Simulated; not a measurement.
# The valence band of Na2MgMnP2O7F3 as photoemission sees it, part 3 of 5

What would valence photoemission of Na2MgMnP2O7F3 look like, and what sets its shape?

DFT, PBE, plane-wave PAW, default files, scalar-relativistic (the session's first sound run).

So far. Step 2 (The base run): At this level the gap is 1.18 eV on the path.

### Step 3. With a Hubbard U

This step: DFT, PBE+U, plane-wave PAW, default files, scalar-relativistic.

Semilocal functionals spread d and f electrons too much; a Hubbard U localises them.

The input, input.yaml:

```yaml
crystal:
  lattice:
    - [4.8325424116, 0.0, 0.0]
    - [-1.45406914, 5.4221184018, 0.0]
    - [-0.3802246942, -2.3615061507, 8.1128866003]
  atoms:
    - { symbol: Mn, position: [0.581064, 0.505565, 0.179446], spin: 4.0 }
    - { symbol: P, position: [0.196398, 0.731773, 0.445302] }
    - { symbol: P, position: [0.902796, 0.203283, 0.875002] }
    - { symbol: Mg, position: [0.350682, 0.35207, 0.660676] }
    - { symbol: Na, position: [0.256072, 0.855815, 0.998389] }
    - { symbol: Na, position: [0.86638, 0.111138, 0.317804] }
    - { symbol: F, position: [0.707837, 0.253515, 0.720545] }
    - { symbol: F, position: [0.776575, 0.770346, 0.093781] }
    - { symbol: F, position: [0.315943, 0.218432, 0.213942] }
    - { symbol: O, position: [0.175893, 0.010379, 0.508883] }
    - { symbol: O, position: [0.920132, 0.935273, 0.819196] }
    - { symbol: O, position: [0.898674, 0.543724, 0.366389] }
    - { symbol: O, position: [0.322308, 0.632487, 0.576605] }
    - { symbol: O, position: [0.404031, 0.74876, 0.304241] }
    - { symbol: O, position: [0.720582, 0.254838, 0.016207] }
    - { symbol: O, position: [0.185498, 0.412704, 0.881879] }
magnetization:
  spin_polarized: true
kpoints:
  mp_grid: { grid: [6, 4, 4] }
  band_path:
    path:
      - [[0.0, 0.0, 0.0], [-0.5, 0.0, 0.0]]
      - [[0.0, 0.0, -0.5], [0.0, 0.0, 0.0], [0.0, -0.5, 0.0]]
      - [[0.5, -0.5, 0.5], [0.0, 0.0, 0.0], [0.0, -0.5, 0.5]]
      - [[0.5, -0.5, 0.0], [0.0, 0.0, 0.0], [-0.5, 0.0, 0.5]]
    npoints: 8
scf:
  occupations: { method: fermi_dirac, width: 0.02 }
  n_extra_bands: 36
hamiltonian:
  xc: pbe
  pseudopotentials: { kind: paw }
  hubbard: [{ species: Mn, l: d, u_eff: 3.9 }]
output:
  forces: true
  stress: true
  dos:
    projected: true
    de: 0.05
    e_range: [-30, 12]
    nscf_kmesh: { grid: [8, 8, 6] }
  fatbands: true
```

Launch:

```bash
> dft run input.yaml --threads 4 --pin off --max-ram 8192MiB --backend cpu --events-out ev --progress --plain --runs-dir out
```

Numbers of over 12 decimals in the logs are rounded to 6 here.

The program printed:

```text
Mn: projections on atomic orbitals take those of the free atom [Ne] 3s2 3p6 3d5 4s2, of charge +0.00 (hamiltonian.pseudopotentials.projection_atoms); the dataset's partial waves leave at most 9.0e-7 of an orbital's norm unspanned inside its sphere
P: projections on atomic orbitals take those of the free atom [Ne] 3s2 3p3, of charge +0.00 (hamiltonian.pseudopotentials.projection_atoms); the dataset's partial waves leave at most 1.0e-7 of an orbital's norm unspanned inside its sphere
Mg: projections on atomic orbitals take those of the free atom [He] 2s2 2p6 3s2, of charge +0.00 (hamiltonian.pseudopotentials.projection_atoms); the dataset's partial waves leave at most 2.0e-8 of an orbital's norm unspanned inside its sphere
Na: projections on atomic orbitals take those of the free atom [He] 2s2 2p6 3s1, of charge +0.00 (hamiltonian.pseudopotentials.projection_atoms); the dataset's partial waves leave at most 1.8e-8 of an orbital's norm unspanned inside its sphere
F: projections on atomic orbitals take those of the free atom [He] 2s2 2p5, of charge +0.00 (hamiltonian.pseudopotentials.projection_atoms); the dataset's partial waves leave at most 1.6e-8 of an orbital's norm unspanned inside its sphere
O: projections on atomic orbitals take those of the free atom [He] 2s2 2p4, of charge +0.00 (hamiltonian.pseudopotentials.projection_atoms); the dataset's partial waves leave at most 1.9e-8 of an orbital's norm unspanned inside its sphere
[...]
Crystal: 16 atoms, lattice volume = 212.579 Å³
Basis set: ecut = 420 eV, 4149 PW (Γ), exchange–correlation on 72×80×120 points (8 copies of the dense FFT grid, shifted against one another)
Bands: 94, of which v1, the nominal top of the filled ones, is band 58 counted from 1 (57 counted from 0)
Symmetry: 1 space group operations
[...]
k-points: 52 of 96 (time reversal used)
[...]
Starting moments: Σ|m| = 4 μB on 1 of 16 sites
[...]
SCF iter   1: F=—  HF=-16748.926102 eV  |F-HF|=—  |Δ(HF+E_count)|=         —  Δρ=2.75e-1 (↑1.50e-1 ↓2.75e-1)  dr2=4.99e2  dr2_m=1.35e1  M=1.926 μB ∫|m|=1.951 μB  β_m=0.30  ethr=3.10e-3  ⟨swp⟩=7.5  Hψ=50888  notcnv=0  defer=1455
[...]
spin=Collinear: Kerker preconditioning applied to the charge; magnetization (m = ρ↑ − ρ↓) channel mixes plain (no charge-response kernel on spin).
SCF iter   2: F=—  HF=-16721.478030 eV  |F-HF|=—  |Δ(HF+E_count)|=    2.74e1  Δρ=8.22e-2 (↑7.01e-2 ↓8.22e-2)  dr2=2.95e1  dr2_m=1.09e0  M=4.000 μB ∫|m|=4.127 μB  β_m=1.00  ethr=3.10e-3  ⟨swp⟩=5.3  Hψ=24788  notcnv=0  defer=3205
[...]
SCF iter   4: F=—  HF=-16713.893661 eV  |F-HF|=—  |Δ(HF+E_count)|=    1.68e0  Δρ=1.93e-2 (↑1.93e-2 ↓1.29e-2)  dr2=1.16e0  dr2_m=1.41e-1  M=4.000 μB ∫|m|=4.388 μB  β_m=0.30  ethr=3.10e-3  ⟨swp⟩=3.9  Hψ=18335  notcnv=0  defer=3163
[...]
spin-set hold released at iteration 4 (site moments contracting): the magnetisation degrees of freedom join the quasi-Newton model from the next iteration; the mixer history was flushed
SCF iter   5: F=—  HF=-16714.024035 eV  |F-HF|=—  |Δ(HF+E_count)|=   1.30e-1  Δρ=1.05e-2 (↑8.55e-3 ↓1.05e-2)  dr2=5.20e-1  dr2_m=4.00e-2  M=4.000 μB ∫|m|=4.342 μB  β_m=0.47  ethr=1.00e-3  ⟨swp⟩=3.0  Hψ=12892  notcnv=0  defer=3158
[...]
SCF iter  17: F=-16714.303212 eV  HF=-16714.303212 eV  |F-HF|=4.35e-9  |Δ(HF+E_count)|=   3.90e-8  Δρ=1.04e-6 (↑1.04e-6 ↓4.44e-7)  dr2=4.73e-9  dr2_m=2.77e-10  M=4.000 μB ∫|m|=4.325 μB  ethr=1.75e-11  ⟨swp⟩=2.7  Hψ=30003  notcnv=0
SCF 1 converged in 17 iterations: F = -16714.303212 eV  dr2 = 4.73e-9
[...]
NSCF: frozen V_eff on 60 k-points
[...]
SCF converged after 17 iterations
an eigenvalue changed by more than its tolerance at an iteration that met the thresholds in force, so the SCF went on 2 times, its first undamped step at iteration 15: the last check found none over its tolerance
Magnetization: 4.0000 μB (60.0000 up, 56.0000 down)
Absolute magnetization: 4.3360 μB (∫|ρ↑−ρ↓|, with the PAW one-centre terms)
[...]
Per-site moments (μB) at R_I (Å): [(3.307330, 0.773575), (0.00414442, 0.632167), (0.00125593, 0.611252), (0.000117281, 0.791655), (0.000255451, 0.948184), (0.000351094, 0.928256), (0.00126969, 0.701368), (0.00145601, 0.773575), (0.00469749, 0.775155), (-0.014109, 0.638534), (-0.00879718, 0.611252), (0.051425, 0.638132), (0.00647636, 0.632167), (-0.028105, 0.659510), (-0.00851116, 0.630163), (0.00702674, 0.636031)]
Free energy (F): -16714.303212 eV
[...]
Internal energy: -16714.303212 eV  (E = F + TS)
E sigma→0 (E₀):  -16714.303212 eV
Fermi energy:    4.224417 eV
[...]
--- Forces (eV/Å), atoms counted from 1 ---
  atom   1  Mn    -0.07387882     0.06732369    -0.01331585
  atom   2  P     -0.00200484    -0.02681721    -0.06129201
  atom   3  P     -0.03265927     0.09838933    -0.05578616
  atom   4  Mg    -0.00505596     0.00667913    -0.00186058
  atom   5  Na    -0.04505273    -0.01037249     0.02209977
  atom   6  Na    -0.01002346    -0.00725851     0.02245030
  atom   7  F      0.00410655    -0.00673467    -0.00496652
  atom   8  F     -0.02134171    -0.15941575     0.09974448
  atom   9  F      0.07631053     0.15209021    -0.01723758
  atom  10  O     -0.02007014     0.10218843     0.02899658
  atom  11  O      0.01445542    -0.09299385    -0.03029763
  atom  12  O     -0.02924014    -0.05381708     0.00738517
  atom  13  O      0.05434155    -0.07272711     0.06871567
  atom  14  O      0.14202269    -0.01424981    -0.13000553
  atom  15  O     -0.09032449    -0.02116920     0.10428312
  atom  16  O      0.03841098     0.03888055    -0.03888663
  max |Σ_I F_I| component: 2.66e-5 eV/Å
--- Stress (GPa, compression-positive) ---
        0.151479      -0.127831       0.198838
       -0.127835      -0.158468       0.010402
        0.198834       0.010402       0.228858
  P = ⅓ Tr σ = 0.0740 GPa (0.740 kbar)
--- Band table (eV; the first three rows and the last of 104) ---
  k-point 0 ↑: bands = [... 54 lower, 2.1614, 2.2113, 2.6566, 2.8924, 2.9223, 3.2452, 5.0516, 7.6395, ... 32 higher]
  k-point 1 ↑: bands = [... 54 lower, 2.1293, 2.2035, 2.6411, 2.8386, 2.9291, 3.2557, 5.0540, 7.8803, ... 32 higher]
  k-point 2 ↑: bands = [... 54 lower, 2.0618, 2.2096, 2.6073, 2.8073, 2.9356, 3.2616, 5.0559, 8.3008, ... 32 higher]
  k-point 51 ↓: bands = [... 54 lower, 2.8345, 2.9564, 7.2711, 7.3939, 7.5214, 7.6320, 7.8155, 10.0817, ... 32 higher]
Occupation matrices written to <dir>
```

Wall time 14 min (4 threads of Arm Neoverse N1, shared host); peak memory 4.6 GiB; 57 min of CPU time.

This step gave:

```yaml
free_energy: -16714.3032 eV
fermi_energy: 4.224 eV
absolute_magnetization: 4.336 μB
pressure: 0.07396 GPa
gap_on_the_k_mesh: 1.507 eV
share_of_occupied_states_in_no_projected_shell: 0.0097 of the occupied states in the window
gap_on_the_path: 1.507 eV
least_direct_gap_on_the_path: 1.531 eV
```

The electronic bands at the labelled points (eV, zero at the valence-band maximum; # counts the bands kept):

| point | up #31 | up #32 | up #33 | up #34 | down #27 | down #28 | down #29 | down #30 |
| --- | --- | --- | --- | --- | --- | --- | --- | --- |
| Γ | -0.81 | -0.57 | -0.54 | -0.22 | -0.85 | -0.66 | -0.55 | -0.54 |
| halfway | -0.84 | -0.60 | -0.46 | -0.14 | -0.85 | -0.66 | -0.59 | -0.52 |
| X | -0.82 | -0.63 | -0.39 | -0.04 | -0.85 | -0.66 | -0.62 | -0.52 |
| jump to Y | -0.86 | -0.66 | -0.53 | -0.20 | -0.90 | -0.67 | -0.59 | -0.51 |
| halfway | -0.82 | -0.63 | -0.54 | -0.21 | -0.87 | -0.66 | -0.58 | -0.52 |
| Γ | -0.81 | -0.57 | -0.54 | -0.22 | -0.85 | -0.66 | -0.55 | -0.54 |
| halfway | -0.85 | -0.67 | -0.51 | -0.24 | -0.89 | -0.68 | -0.64 | -0.50 |
| Z | -0.90 | -0.75 | -0.48 | -0.26 | -0.90 | -0.79 | -0.66 | -0.46 |
| jump to R2 | -0.91 | -0.79 | -0.39 | 0.00 | -0.85 | -0.82 | -0.63 | -0.51 |
| halfway | -0.86 | -0.65 | -0.46 | -0.15 | -0.88 | -0.68 | -0.62 | -0.52 |
| Γ | -0.81 | -0.57 | -0.54 | -0.22 | -0.85 | -0.66 | -0.55 | -0.54 |
| halfway | -0.83 | -0.61 | -0.53 | -0.23 | -0.92 | -0.68 | -0.58 | -0.51 |
| T2 | -0.85 | -0.66 | -0.50 | -0.25 | -0.99 | -0.70 | -0.61 | -0.48 |
| jump to U2 | -0.93 | -0.70 | -0.32 | -0.02 | -1.00 | -0.73 | -0.52 | -0.50 |
| halfway | -0.83 | -0.72 | -0.45 | -0.14 | -0.85 | -0.72 | -0.62 | -0.51 |
| Γ | -0.81 | -0.57 | -0.54 | -0.22 | -0.85 | -0.66 | -0.55 | -0.54 |
| halfway | -0.80 | -0.66 | -0.46 | -0.12 | -0.86 | -0.68 | -0.60 | -0.52 |
| V2 | -0.82 | -0.62 | -0.38 | -0.02 | -0.90 | -0.64 | -0.57 | -0.53 |

Of the projections kept (Mn s, Mn d, P s, P p, Mg s, Na s, F p, O s, O p, not projected), the largest for each band there; the rest of the weight can lie on other orbitals:

| point | up #31 | up #32 | up #33 | up #34 | down #27 | down #28 | down #29 | down #30 |
| --- | --- | --- | --- | --- | --- | --- | --- | --- |
| Γ | O p 0.90 | O p 0.95 | O p 0.96 | O p 0.81 | O p 0.93 | O p 0.95 | O p 0.97 | O p 0.97 |
| X | O p 0.91 | O p 0.95 | O p 0.88 | O p 0.85 | O p 0.94 | O p 0.94 | O p 0.95 | O p 0.94 |
| Y | O p 0.92 | O p 0.93 | O p 0.97 | O p 0.81 | O p 0.94 | O p 0.96 | O p 0.95 | O p 0.96 |
| Γ | O p 0.90 | O p 0.95 | O p 0.96 | O p 0.81 | O p 0.93 | O p 0.95 | O p 0.97 | O p 0.97 |
| Z | O p 0.92 | O p 0.90 | O p 0.97 | O p 0.81 | O p 0.94 | O p 0.94 | O p 0.95 | O p 0.98 |
| R2 | O p 0.87 | O p 0.95 | O p 0.89 | O p 0.86 | O p 0.93 | O p 0.95 | O p 0.95 | O p 0.93 |

The two runs compared:

| quantity | this run | base run | difference |
| --- | --- | --- | --- |
| gap on the path (eV) | 1.5074 | 1.1845 | 0.323 |
| least direct gap on the path (eV) | 1.5311 | 1.2106 | 0.321 |
| gap on the k-mesh (eV) | 1.5074 | 1.1845 | 0.323 |

One result that differs is the gap on the k-mesh, 1.51 eV against 1.18 eV.

(Part 3 of 5 ends here.)

[Logs are printed without paths, hosts, clocks, repeated set-up lines and the standing remarks that a program may print on its own settings, such as how far it seeks lower states.]

[Hosts, paths, dates, database ids (printed as entryN), source tags and the programs' standing remarks are cut or masked in the printed files.]

[Maps of the electrostatic potential energy from the program leave out the sawtooth potential of an applied field or a dipole correction, so their vacuum need not be flat; work functions include it.]

[Peak lists hold at most the 14 tallest peaks of each spectrum; further lines can be left out.]
